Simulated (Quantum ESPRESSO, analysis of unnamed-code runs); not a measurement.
## P_Al in AlP (F-43m): configuration coordinates (+1/0) (Quantum ESPRESSO)

How strongly does a change of charge (+1/0) at P_Al couple to the lattice of AlP (F-43m)? Model: a cell of 64 host atoms with 1 Al taken out and 1 P put in.

Calculated with Quantum ESPRESSO 7.5; Quantum ESPRESSO plane-wave DFT, LDA, GBRV 1.5 LDA potentials; two charge states of a defect supercell and the line between their minima.

Most raw output is cut from this account.

## 1. The starting structure

The cell holds 64 atoms: 31 Al and 33 P. Cell: a = 10.865 Å, b = 10.865 Å, c = 10.865 Å, α = 90.0°, β = 90.0°, γ = 90.0°. It derives from AlP. Nearest the centre at fractional (0.500, 0.500, 0.500): P57 at 0.02 Å, P31 at 2.33 Å, P46 at 2.34 Å, P53 at 2.34 Å, P8 at 2.36 Å, Al60 at 3.80 Å, Al51 at 3.83 Å, Al58 at 3.83 Å. The cell carries charge +1.

The host's cell was relaxed beforehand at this level; the supercell's shortest repeat is 10.9 Å, and it is sampled at the zone centre.

## 2. Relaxation at charge +1

Each charge is relaxed from slightly displaced atoms, without symmetry and at a held total moment; a net charge is offset by a uniform background.

Input file pw.in:

```
&CONTROL
  calculation = 'relax'
  prefix = 'pwscf'
  outdir = './tmp'
  pseudo_dir = './pseudo'
  tprnfor = .true.
  disk_io = 'low'
  nstep = 90
  forc_conv_thr = 0.00047
  etot_conv_thr = 0.0001
/
&SYSTEM
  ibrav = 0
  A = 10.86466025
  nat = 64
  ntyp = 2
  ecutwfc = 45
  ecutrho = 360
  nbnd = 137
  occupations = 'smearing'
  smearing = 'fd'
  degauss = 0.00073499
  nspin = 2
  starting_magnetization(1) = 0.1667
  starting_magnetization(2) = 0.1
  tot_magnetization = 1
  tot_charge = 1
  nosym = .true.
/
&ELECTRONS
  conv_thr = 6d-08
  electron_maxstep = 100
  mixing_beta = 0.3
/
&IONS
  ion_dynamics = 'bfgs'
/
ATOMIC_SPECIES
Al    26.9815 al_lda_v1.uspp.F.UPF
P     30.9738 p_lda_v1.5.uspp.F.UPF
CELL_PARAMETERS alat
   1.0000000003    0.0000000000    0.0000000000
   0.0000000000    0.0000000000   -1.0000000003
   0.0000000000    1.0000000003    0.0000000000
ATOMIC_POSITIONS alat
Al    -0.0010224058   -0.0001951592   -0.0006824616
Al    -0.0001548541    0.2535348905   -0.2505949103
Al     0.2530349214    0.2503497359   -0.0034044020
Al     0.2510931400    0.0008523524   -0.2504231472
P      0.1263757314    0.3761332516   -0.1269046156
P      0.1256729060    0.1213383182   -0.3741686722
P      0.3776988713    0.1258573873   -0.1248662866
P      0.3732389749    0.3761306251   -0.3736925597
[... 52 atom lines left out ...]
P      0.6272452808    0.8747158906   -0.6253366438
P      0.6248467059    0.6258789962   -0.8734827841
P      0.8746701918    0.6234270717   -0.6236522797
P      0.8751632964    0.8754919543   -0.8730453916
K_POINTS gamma
```

Launch:

```sh
> OMP_NUM_THREADS=1 mpirun -n 4 pw.x -in pw.in > pw.out
```

The job ended after 19 min (4 MPI ranks of Arm Neoverse V1, shared host; peak memory 3 GiB; 77 min of CPU time).

Step by step:

```tsv
step	energy less that of the first step (eV)
0	0.0000
1	-0.2185
2	-0.3601
3	-0.3845
4	-0.3927
5	-0.4016
6	-0.4088
7	-0.4108
8	-0.4127
9	-0.4144
10	-0.4150
11	-0.4155
12	-0.4158
13	-0.4161
14	-0.4162
```

The atoms that moved most (Å):

```tsv
atom	dx	dy	dz	length
P8	0.054	0.023	-0.046	0.074
Al28	0.021	-0.051	0.019	0.059
P6	0.009	0.054	-0.009	0.056
P53	-0.029	0.027	0.037	0.054
Al60	0.037	0.034	-0.008	0.051
Al34	0.048	-0.012	-0.003	0.050
P55	-0.008	0.043	0.024	0.050
P31	0.024	-0.008	0.043	0.049
```

Levels next to the filling edge at the end (bands from 1, the run's own zero):

```tsv
spin	band	energy (eV)	filled by count
up	125	4.304	yes
up	126	5.021	yes
up	127	5.021	yes
up	128	5.021	yes
up	129	5.906	yes
up	130	6.317	no
up	131	6.317	no
up	132	6.318	no
up	133	7.296	no
up	134	7.297	no
down	124	4.308	yes
down	125	4.309	yes
down	126	5.029	yes
down	127	5.029	yes
down	128	5.029	yes
down	129	6.028	no
down	130	6.344	no
down	131	6.344	no
down	132	6.345	no
down	133	7.315	no
```

From the first step to the last the energy fell by 0.416 eV, and the largest move was 0.07 Å (P8).

## 3. Relaxation at charge 0

The state with one electron more starts from the ideal cell with other random displacements.

Input file pw.in:

```
&CONTROL
  calculation = 'relax'
  prefix = 'pwscf'
  outdir = './tmp'
  pseudo_dir = './pseudo'
  tprnfor = .true.
  disk_io = 'low'
  nstep = 90
  forc_conv_thr = 0.00047
  etot_conv_thr = 0.0001
/
&SYSTEM
  ibrav = 0
  A = 10.86466025
  nat = 64
  ntyp = 2
  ecutwfc = 45
  ecutrho = 360
  nbnd = 137
  occupations = 'smearing'
  smearing = 'fd'
  degauss = 0.00073499
  nosym = .true.
/
&ELECTRONS
  conv_thr = 6d-08
  electron_maxstep = 100
  mixing_beta = 0.5
/
&IONS
  ion_dynamics = 'bfgs'
/
ATOMIC_SPECIES
Al    26.9815 al_lda_v1.uspp.F.UPF
P     30.9738 p_lda_v1.5.uspp.F.UPF
CELL_PARAMETERS alat
   1.0000000003    0.0000000000    0.0000000000
   0.0000000000    0.0000000000   -1.0000000003
   0.0000000000    1.0000000003    0.0000000000
ATOMIC_POSITIONS alat
Al    -0.0027880441    0.0003882884   -0.0011223655
Al     0.0009782929    0.2502914506   -0.2500159816
[... 5 atom lines left out ...]
P      0.3733817441    0.3754968261   -0.3756180520
[... 22 atom lines left out ...]
P      0.3749803205    0.6225397017   -0.6247055162
[... 12 atom lines left out ...]
Al     0.7483243937    0.4993375205   -0.2513621075
[... 1 atom line left out ...]
P      0.6239019113    0.6272310695   -0.3754566423
[... 6 atom lines left out ...]
P      0.6255249937    0.3774057846   -0.6254041656
[... 3 atom lines left out ...]
P      0.5021161741    0.5018782124   -0.4991370946
[... 6 atom lines left out ...]
P      0.8755215926    0.8763587956   -0.8755425373
K_POINTS gamma
```

The job ended after 12 min (4 MPI ranks; peak memory 2.8 GiB; 49 min of CPU time).

The steps of the relaxation:

```tsv
step	energy less that of the first step (eV)
0	0.0000
1	-0.1176
2	-0.1891
3	-0.2072
4	-0.2103
5	-0.2134
6	-0.2167
7	-0.2198
8	-0.2212
9	-0.2221
10	-0.2230
11	-0.2234
12	-0.2236
13	-0.2239
14	-0.2241
15	-0.2243
```

The atoms that moved most (Å):

```tsv
atom	dx	dy	dz	length
P54	0.037	0.028	0.012	0.047
P40	0.010	-0.032	-0.033	0.047
P61	-0.005	-0.007	-0.041	0.042
Al10	-0.040	-0.001	0.008	0.041
P7	-0.001	0.018	-0.036	0.040
Al52	0.005	0.037	-0.015	0.040
Al4	0.005	0.011	0.036	0.038
P55	0.020	-0.028	0.014	0.037
```

Levels next to the filling edge at the end (bands from 1, the run's own zero):

```tsv
spin	band	energy (eV)	filled by count
both	125	4.254	yes
both	126	5.013	yes
both	127	5.013	yes
both	128	5.013	yes
both	129	5.916	yes
both	130	6.340	no
both	131	6.340	no
both	132	6.340	no
both	133	7.323	no
both	134	7.323	no
```

First to last step the energy falls by 0.224 eV; the largest move, 0.047 Å, is that of P54 and 1 other atom alike.

## 4. Single points along the line

The straight line between the two minima reduces the change of structure to one coordinate; points past both ends test how harmonic the wells are.

R(λ) = R₀ + λ (R₁ − R₀), centre of mass held: λ = 0 is the minimum of charge 0, λ = 1 that of charge +1. One of the runs, charge +1 at λ = 0:

Input file pw.in:

```
&CONTROL
  calculation = 'scf'
  prefix = 'pwscf'
  outdir = './tmp'
  pseudo_dir = './pseudo'
  tprnfor = .true.
  disk_io = 'low'
/
&SYSTEM
  ibrav = 0
  A = 10.86466025
  nat = 64
  ntyp = 2
  ecutwfc = 45
  ecutrho = 360
  nbnd = 137
  occupations = 'smearing'
  smearing = 'fd'
  degauss = 0.00073499
  nspin = 2
  starting_magnetization(1) = 0.1667
  starting_magnetization(2) = 0.1
  tot_magnetization = 1
  tot_charge = 1
  nosym = .true.
/
&ELECTRONS
  conv_thr = 6d-08
  electron_maxstep = 100
  mixing_beta = 0.3
  startingpot = 'file'
  startingwfc = 'file'
/
ATOMIC_SPECIES
Al    26.9815 al_lda_v1.uspp.F.UPF
P     30.9738 p_lda_v1.5.uspp.F.UPF
CELL_PARAMETERS alat
   1.0000000003    0.0000000000    0.0000000000
   0.0000000000    0.0000000000   -1.0000000003
   0.0000000000    1.0000000003    0.0000000000
ATOMIC_POSITIONS alat
Al     0.0000286155    0.0000402468    0.0000165773
Al     0.0005021304    0.2501147997   -0.2499741686
[... 5 atom lines left out ...]
P      0.3736738732    0.3738330434   -0.3740173749
[... 18 atom lines left out ...]
Al     0.2504433950    0.7497284065   -0.4990973014
[... 3 atom lines left out ...]
P      0.3746778583    0.6254634682   -0.6255769634
[... 14 atom lines left out ...]
P      0.6261436617    0.6263445661   -0.3741507276
[... 6 atom lines left out ...]
P      0.6259240532    0.3744734816   -0.6261297600
[... 3 atom lines left out ...]
P      0.5001605008    0.4998813974   -0.4997667556
[... 6 atom lines left out ...]
P      0.8749723363    0.8750191778   -0.8748104080
K_POINTS gamma
```

Wall time 2.1 min (4 MPI ranks); peak memory 2.7 GiB.

Energies over each state's relaxed minimum (eV):

```tsv
λ	Q (amu½ Å)	charge +1	charge 0
-0.5	-0.498	0.3393	0.0370
0	0.000	0.1518	0.0000
0.33	0.329	0.0683	0.0163
0.67	0.667	0.0164	0.0671
1	0.996	0.0000	0.1493
1.5	1.494	0.0416	0.3277 *
```

A star marks a point with partly filled levels or a much changed spin density, which may lie on another state.

The 10 points took 14 min together.

## 5. Configuration-coordinate diagram

Each curve is fitted by a parabola E = ½ Ω² Q² through its minimum; S = relaxation energy / ħΩ. Starred points are left out of the fits.

ΔQ = 0.996 amu½ Å, ΔR = 0.181 Å, modal mass 30.1 amu.

```tsv
state	ħΩ (meV)	relaxation energy (eV)	S	largest miss (meV)
charge +1	35.7	0.152	4.25	3.8
charge 0	35.5	0.149	4.21	0.3
```

## 6. Results

- ΔQ: 1.00 amu½ Å
- relaxation energy of charge plus 1: 0.15 eV
- relaxation energy of charge 0: 0.15 eV
- Huang–Rhys factor of charge 0: 4.2

**Reading.** The change of charge moves the atoms by ΔQ = 1.00 amu½ Å, and the cell's lattice takes up 0.15 eV (charge +1) and 0.15 eV (charge 0). From the minimum of charge 0 to that of charge +1 the largest moves are 0.07 to 0.08 Å, by 4 P atoms, 2.4 Å from the defect's centre. These are differences at fixed charge from uncorrected cell energies; ions beyond the cell can't answer, so in an ionic host they are too small. No level is placed here, since that needs the host's edges and a correction. The runs told in this session's steps took 46 min of wall time together, on 4 MPI ranks. Limits: one start from small random displacements, which can miss a deeper distorted minimum; one cell of 64 atoms at the zone centre, images 10.9 Å apart; that one point can miss the host's band edges, so a level near an edge may be bound by the sampling alone; LDA makes the gap too small and tends to spread out bound carriers.

[Logs are printed without paths, hosts, clocks, repeated set-up lines and the standing remarks that a program may print on its own settings, such as how far it seeks lower states.]

[Hosts, paths, dates, database ids (printed as entryN), source tags and the programs' standing remarks are cut or masked in the printed files.]
